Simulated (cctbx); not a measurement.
**NiSn2 across an absorption edge**

Space group P4/mmm (no. 123), a = 3.2410 Å, b = 3.2410 Å, c = 6.0740 Å, α = 90.00°, β = 90.00°, γ = 90.00°.

```csv
atom,mult.,x,y,z,Ueq (Å²)
Sn1,2,1/2,1/2,0.2870,0.0197
Ni1,1,0,0,0,0.0287
```

The model was made for the exercise: a known structure type with other elements put in, its volume estimated, not relaxed; displacement parameters are assumed.

Calculated with cctbx: free-atom f′ and f″ from the Sasaki tables, no fine structure; amplitudes in electrons.

| E (eV) | F 2 0 1 | F 0 0 1 | F 0 0 3 | F 0 2 0 |
| --- | --- | --- | --- | --- |
| 7733 | 2.0 | 3.0 | 60.6 | 71.8 |
| 8083 | 2.2 | 2.4 | 59.9 | 71.2 |
| 8213 | 2.5 | 2.0 | 59.3 | 70.6 |
| 8273 | 3.0 | 1.9 | 58.7 | 70.0 |
| 8303 | 3.5 | 2.1 | 58.0 | 69.5 |
| 8318 | 4.0 | 2.4 | 57.4 | 68.9 |
| 8325 | 4.5 | 2.9 | 56.8 | 68.3 |
| 8329 | 5.0 | 3.5 | 56.2 | 67.8 |
| 8337 | 5.0 | 3.4 | 56.5 | 68.1 |
| 8341 | 4.4 | 2.7 | 57.2 | 68.7 |
| 8348 | 3.8 | 2.2 | 57.8 | 69.3 |
| 8363 | 3.2 | 1.7 | 58.5 | 69.9 |
| 8393 | 2.6 | 1.5 | 59.2 | 70.5 |
| 8483 | 1.9 | 1.7 | 60.0 | 71.3 |
| 8733 | 1.2 | 2.5 | 61.0 | 72.2 |

**Question.** Which edge is crossed, and why do the reflections move as they do?

The K edge of Ni. The edge is at 8333 eV. f′ of Ni falls from -3.9 e at 8213 eV to -7.5 e at 4 eV below it, and f″ steps from 0.48 to 3.91 e across it. Over that approach |F| changes by +100 % (2 0 1), +75 % (0 0 1), -5 % (0 0 3) and -4 % (0 2 0): a reflection falls where Ni scatters in phase with the total and rises where it scatters against it; it hardly moves where the Ni term is small or cancels by symmetry. Above the edge the larger f″ enters the imaginary part, where it can add to or cancel the other atoms' f″. The structure is centrosymmetric, so Friedel mates stay equal.

Run time: 0.43 s on 1 thread of Arm Neoverse N1, shared host (cctbx, resonant scattering, NiSn2).

[Logs are printed without paths, hosts, clocks, repeated set-up lines and the standing remarks that a program may print on its own settings, such as how far it seeks lower states.]
